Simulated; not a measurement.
# A breaking trace: (CH2)4 chain with thiolate ends, between Au (111) faces with adatoms, part 5 of 6

Aim: conductance and force as the electrodes are drawn apart.

DFT PBE, plane waves, PAW; relaxation of a junction, electrodes held but for their tips (the session's first sound run).

So far, conductance of the junction (G₀): step 3 (transmission between the leads, displacement -1.2 Å) 0.00273; step 5 (displacement -0.6 Å) 0.00461; step 7 (displacement 0 Å) 0.00171; step 9 (displacement 0.5 Å) 0.00218.

### 11. Transmission, displacement 1 Å

This step: DFT PBE, plane waves, PAW; transmission of a junction between electrodes.

The transmission is computed for this geometry in the same way.

File input.yaml:

```yaml
crystal:
  lattice:
    - [8.8246926292, 0.0, 0.0]
    - [4.4123463146, 7.6424079975, 0.0]
    - [0.0, 0.0, 24.8791582704]
  atoms:
    - { symbol: Au, position: [0.833333333, 0.833333333, 0.0] }
    - { symbol: Au, position: [0.833333333, 0.166666667, 0.0] }
    - { symbol: Au, position: [0.833333333, 0.5, 0.0] }
    - { symbol: Au, position: [0.166666667, 0.833333333, 0.0] }
    - { symbol: Au, position: [0.166666667, 0.166666667, 0.0] }
    - { symbol: Au, position: [0.166666667, 0.5, 0.0] }
    - { symbol: Au, position: [0.5, 0.833333333, 0.0] }
    - { symbol: Au, position: [0.5, 0.166666667, 0.0] }
    - { symbol: Au, position: [0.5, 0.5, 0.0] }
    - { symbol: Au, position: [0.944444444, 0.944444444, 0.096537717] }
    - { symbol: Au, position: [0.944444444, 0.277777778, 0.096537717] }
    - { symbol: Au, position: [0.944444444, 0.611111111, 0.096537717] }
    - { symbol: Au, position: [0.277777778, 0.944444444, 0.096537717] }
    - { symbol: Au, position: [0.277777778, 0.277777778, 0.096537717] }
    - { symbol: Au, position: [0.277777778, 0.611111111, 0.096537717] }
    - { symbol: Au, position: [0.611111111, 0.944444444, 0.096537717] }
    - { symbol: Au, position: [0.611111111, 0.277777778, 0.096537717] }
    - { symbol: Au, position: [0.611111111, 0.611111111, 0.096537717] }
    - { symbol: Au, position: [0.055555556, 0.055555556, 0.193075432] }
    - { symbol: Au, position: [0.055555556, 0.388888889, 0.193075432] }
    - { symbol: Au, position: [0.055555556, 0.722222222, 0.193075432] }
    - { symbol: Au, position: [0.388888889, 0.055555556, 0.193075432] }
    - { symbol: Au, position: [0.388888889, 0.388888889, 0.193075432] }
    - { symbol: Au, position: [0.388888889, 0.722222222, 0.193075432] }
    - { symbol: Au, position: [0.722222222, 0.055555556, 0.193075432] }
    - { symbol: Au, position: [0.722222222, 0.388888889, 0.193075432] }
    - { symbol: Au, position: [0.722222222, 0.722222222, 0.193075432] }
    - { symbol: Au, position: [0.4880836683, 0.5079870753, 0.2839667138] }
    - { symbol: S, position: [0.5853077147, 0.4718789944, 0.3717805938] }
    - { symbol: C, position: [0.4150688257, 0.5450000813, 0.4245048515] }
    - { symbol: C, position: [0.4955245021, 0.536598237, 0.4804310249] }
    - { symbol: C, position: [0.3570900635, 0.5980864972, 0.5255829212] }
    - { symbol: C, position: [0.4103918043, 0.6340481094, 0.581509918] }
    - { symbol: S, position: [0.516919491, 0.4396603069, 0.6257591308] }
    - { symbol: H, position: [0.311975123, 0.6793995409, 0.4155358047] }
    - { symbol: H, position: [0.3567698311, 0.4604898967, 0.4231019798] }
    - { symbol: H, position: [0.6021729865, 0.4024798527, 0.4882284405] }
    - { symbol: H, position: [0.5550974289, 0.6204100234, 0.4799227124] }
    - { symbol: H, position: [0.3091050865, 0.505121784, 0.5300754828] }
    - { symbol: H, position: [0.2430858347, 0.7228026424, 0.5128387108] }
    - { symbol: H, position: [0.2926355899, 0.7329856399, 0.6023872216] }
    - { symbol: H, position: [0.4995385712, 0.6866941666, 0.5773198557] }
    - { symbol: Au, position: [0.4919132532, 0.512447596, 0.7159698406] }
    - { symbol: Au, position: [0.277777778, 0.277777778, 0.806924568] }
    - { symbol: Au, position: [0.277777778, 0.611111111, 0.806924568] }
    - { symbol: Au, position: [0.277777778, 0.944444444, 0.806924568] }
    - { symbol: Au, position: [0.611111111, 0.277777778, 0.806924568] }
    - { symbol: Au, position: [0.611111111, 0.611111111, 0.806924568] }
    - { symbol: Au, position: [0.611111111, 0.944444444, 0.806924568] }
    - { symbol: Au, position: [0.944444444, 0.277777778, 0.806924568] }
    - { symbol: Au, position: [0.944444444, 0.611111111, 0.806924568] }
    - { symbol: Au, position: [0.944444444, 0.944444444, 0.806924568] }
    - { symbol: Au, position: [0.388888889, 0.388888889, 0.903462283] }
    - { symbol: Au, position: [0.388888889, 0.722222222, 0.903462283] }
    - { symbol: Au, position: [0.388888889, 0.055555556, 0.903462283] }
    - { symbol: Au, position: [0.722222222, 0.388888889, 0.903462283] }
    - { symbol: Au, position: [0.722222222, 0.722222222, 0.903462283] }
    - { symbol: Au, position: [0.722222222, 0.055555556, 0.903462283] }
    - { symbol: Au, position: [0.055555556, 0.388888889, 0.903462283] }
    - { symbol: Au, position: [0.055555556, 0.722222222, 0.903462283] }
    - { symbol: Au, position: [0.055555556, 0.055555556, 0.903462283] }
kpoints:
  mp_grid: { grid: [4, 4, 1] }
scf:
  occupations: { method: fermi_dirac, width: 0.1 }
hamiltonian:
  xc: pbe
output:
  transmission:
    leads: [[52, 8]]
    e_range: [-0.42, 0.42]
    de: 0.035
    kmesh: [4, 4]
  write_potential: true
  write_density: true
  volumetric_format: npy
```

Run with:

```console
> dft run input.yaml --threads 16 --pin off --max-ram 61440MiB --backend cuda --events-out ev --progress --plain --runs-dir out --max-vram 78GiB
```

Numbers of over 12 decimals in the logs are rounded to 6 here.

Log:

```text
[...]
Crystal: 61 atoms, lattice volume = 1677.898 Å³
Basis set: ecut = 420 eV, 32753 PW (Γ)
Bands: 558, of which v1, the nominal top of the filled ones, is band 465 counted from 1 (464 counted from 0)
Symmetry: 1 space group operations
[...]
k-points: 10 of 16 (time reversal used)
[...]
transmission: 333 of 370 steps passed
[...]
SCF converged after 11 iterations
[...]
--- Transmission ---
  basis      : 595 plane waves across, 37 finite elements along
  points     : 10, standing for a mesh of 4 x 4
  on the GPU : 10 of these points
[...]
filled         : 52.3 meV under the level at which it is neutral
    channels       : 7.437500e0 a spin
[...]
junction   : crystal 0 to crystal 0, 0.50 to 22.98 Å
    transmission   : 3.338502e-3 a spin
[...]
resistance     : 2.3945e0 Ω µm² beyond half of each lead's own
```

Run time: 2.3 min. Hardware: 1 × NVIDIA GB200 with 16 threads of Arm Neoverse V2, shared host; peak memory 10 GiB.

The conductance is 0.00363 G₀. The conductance is 1.7 times that of the last run that gave one. This chain holds gauche bonds, so it is not the stretched conformer. The lead's Hamiltonian steps by 38.2 meV, which the program calls too much for a lead. The largest term of the program's error estimate is 372 %, from the steps of its leads' Hamiltonians or their offsets.

### 12. Relaxation of the scattering region, displacement 1.6 Å

This step: DFT PBE, plane waves, PAW; relaxation of a junction, electrodes held but for their tips.

The electrodes are moved to a displacement of 1.6 Å, starting from the last relaxed geometry, with the added length put in thirds behind each tip atom and into one gap between the tips; the free atoms then relax.

The cell differs from the one that the last finished run ended in (c 24.879 → 25.479 Å).

File input.yaml:

```yaml
crystal:
  lattice:
    - [8.8246926292, 0.0, 0.0]
    - [4.4123463146, 7.6424079975, 0.0]
    - [0.0, 0.0, 25.4791582704]
  atoms:
    - { symbol: Au, position: [0.833333333, 0.833333333, 0.0] }
    - { symbol: Au, position: [0.833333333, 0.166666667, 0.0] }
    - { symbol: Au, position: [0.833333333, 0.5, 0.0] }
    - { symbol: Au, position: [0.166666667, 0.833333333, 0.0] }
    - { symbol: Au, position: [0.166666667, 0.166666667, 0.0] }
    - { symbol: Au, position: [0.166666667, 0.5, 0.0] }
    - { symbol: Au, position: [0.5, 0.833333333, 0.0] }
    - { symbol: Au, position: [0.5, 0.166666667, 0.0] }
    - { symbol: Au, position: [0.5, 0.5, 0.0] }
    - { symbol: Au, position: [0.944444444, 0.944444444, 0.094264383] }
    - { symbol: Au, position: [0.944444444, 0.277777778, 0.094264383] }
    - { symbol: Au, position: [0.944444444, 0.611111111, 0.094264383] }
    - { symbol: Au, position: [0.277777778, 0.944444444, 0.094264383] }
    - { symbol: Au, position: [0.277777778, 0.277777778, 0.094264383] }
    - { symbol: Au, position: [0.277777778, 0.611111111, 0.094264383] }
    - { symbol: Au, position: [0.611111111, 0.944444444, 0.094264383] }
    - { symbol: Au, position: [0.611111111, 0.277777778, 0.094264383] }
    - { symbol: Au, position: [0.611111111, 0.611111111, 0.094264383] }
    - { symbol: Au, position: [0.055555556, 0.055555556, 0.188528765] }
    - { symbol: Au, position: [0.055555556, 0.388888889, 0.188528765] }
    - { symbol: Au, position: [0.055555556, 0.722222222, 0.188528765] }
    - { symbol: Au, position: [0.388888889, 0.055555556, 0.188528765] }
    - { symbol: Au, position: [0.388888889, 0.388888889, 0.188528765] }
    - { symbol: Au, position: [0.388888889, 0.722222222, 0.188528765] }
    - { symbol: Au, position: [0.722222222, 0.055555556, 0.188528765] }
    - { symbol: Au, position: [0.722222222, 0.388888889, 0.188528765] }
    - { symbol: Au, position: [0.722222222, 0.722222222, 0.188528765] }
    - { symbol: Au, position: [0.488083668, 0.507987075, 0.285129231] }
    - { symbol: S, position: [0.585307715, 0.471878994, 0.370875212] }
    - { symbol: C, position: [0.415068826, 0.545000081, 0.430207437] }
    - { symbol: C, position: [0.495524502, 0.536598237, 0.484816624] }
    - { symbol: C, position: [0.357090063, 0.598086497, 0.528905254] }
    - { symbol: C, position: [0.410391804, 0.634048109, 0.583515245] }
    - { symbol: S, position: [0.516919491, 0.439660307, 0.626722448] }
    - { symbol: H, position: [0.311975123, 0.679399541, 0.413600047] }
    - { symbol: H, position: [0.356769831, 0.460489897, 0.428837601] }
    - { symbol: H, position: [0.602172986, 0.402479853, 0.492430421] }
    - { symbol: H, position: [0.555097429, 0.620410023, 0.484320282] }
    - { symbol: H, position: [0.309105087, 0.505121784, 0.533292022] }
    - { symbol: H, position: [0.243085835, 0.722802642, 0.516461153] }
    - { symbol: H, position: [0.29263559, 0.73298564, 0.603900916] }
    - { symbol: H, position: [0.499538571, 0.686694167, 0.579423853] }
    - { symbol: Au, position: [0.491913253, 0.512447596, 0.714808817] }
    - { symbol: Au, position: [0.277777778, 0.277777778, 0.811471235] }
    - { symbol: Au, position: [0.277777778, 0.611111111, 0.811471235] }
    - { symbol: Au, position: [0.277777778, 0.944444444, 0.811471235] }
    - { symbol: Au, position: [0.611111111, 0.277777778, 0.811471235] }
    - { symbol: Au, position: [0.611111111, 0.611111111, 0.811471235] }
    - { symbol: Au, position: [0.611111111, 0.944444444, 0.811471235] }
    - { symbol: Au, position: [0.944444444, 0.277777778, 0.811471235] }
    - { symbol: Au, position: [0.944444444, 0.611111111, 0.811471235] }
    - { symbol: Au, position: [0.944444444, 0.944444444, 0.811471235] }
    - { symbol: Au, position: [0.388888889, 0.388888889, 0.905735617] }
    - { symbol: Au, position: [0.388888889, 0.722222222, 0.905735617] }
    - { symbol: Au, position: [0.388888889, 0.055555556, 0.905735617] }
    - { symbol: Au, position: [0.722222222, 0.388888889, 0.905735617] }
    - { symbol: Au, position: [0.722222222, 0.722222222, 0.905735617] }
    - { symbol: Au, position: [0.722222222, 0.055555556, 0.905735617] }
    - { symbol: Au, position: [0.055555556, 0.388888889, 0.905735617] }
    - { symbol: Au, position: [0.055555556, 0.722222222, 0.905735617] }
    - { symbol: Au, position: [0.055555556, 0.055555556, 0.905735617] }
kpoints:
  mp_grid: { grid: [2, 2, 1] }
scf:
  occupations: { method: fermi_dirac, width: 0.1 }
hamiltonian:
  xc: pbe
relax:
  constraints:
    - { sites: [0, 1, 2, 3, 4, 5, 6, 7, 8, 9, 10, 11, 12, 13, 14, 15, 16, 17, 18, 19, 20, 21, 22, 23, 24, 25, 26, 43, 44, 45, 46, 47, 48, 49, 50, 51, 52, 53, 54, 55, 56, 57, 58, 59, 60] }
  f_tol: 0.05
  max_steps: 45
```

Log:

```text
[...]
Crystal: 61 atoms, lattice volume = 1718.363 Å³
Basis set: ecut = 420 eV, 33595 PW (Γ), exchange–correlation on 120×120×360 points (8 copies of the dense FFT grid, shifted against one another)
Bands: 558, of which v1, the nominal top of the filled ones, is band 465 counted from 1 (464 counted from 0)
Symmetry: 1 space group operations
[...]
k-points: 4
[...]
- { symbol: H, position: [0.677294, 0.367168, 0.474758] }
    - { symbol: H, position: [0.588249, 0.596255, 0.474969] }
    - { symbol: H, position: [0.412377, 0.403418, 0.525044] }
    - { symbol: H, position: [0.323624, 0.632462, 0.525287] }
    - { symbol: H, position: [0.584582, 0.593775, 0.579017] }
    - { symbol: H, position: [0.666808, 0.363719, 0.580303] }
[...]
- { symbol: Au, position: [0.722222, 0.055555556, 0.905736] }
    - { symbol: Au, position: [0.055556, 0.388889, 0.905736] }
    - { symbol: Au, position: [0.055556, 0.722222, 0.905736] }
    - { symbol: Au, position: [0.055556, 0.055555556, 0.905736] }
```

Elapsed: 29 s, on 1 × NVIDIA GB200 with 16 threads; peak memory 1.7 GiB; 89 s of CPU time.

The largest force component on a free atom ends at 0.038 eV/Å, under the limit of 0.05. 

### 13. Side by side

Times are for 1 × NVIDIA GB200 with 16 threads of Arm Neoverse V2, shared host. The series side by side:

| no. | displacement (Å) | energy at zero smearing less the lowest (eV) | time | memory (GiB) |
| --- | --- | --- | --- | --- |
| 1 | -1.2 | 0.1806 | 24 s | 1.7 |
| 2 | -0.6 | 0.09002 | 15 s | 1.7 |
| 3 | 0 | 0 | 22 s | 1.6 |
| 4 | 0.5 | 0.04571 | 9.9 s | 1.7 |
| 5 | 1 | 0.2463 | 8.3 s | 1.6 |
| 6 | 1.6 | 0.4711 | 29 s | 1.7 |

[end of part 5 of 6]

[Logs are printed without paths, hosts, clocks, repeated set-up lines and the standing remarks that a program may print on its own settings, such as how far it seeks lower states.]

[Hosts, paths, dates, database ids (printed as entryN), source tags and the programs' standing remarks are cut or masked in the printed files.]
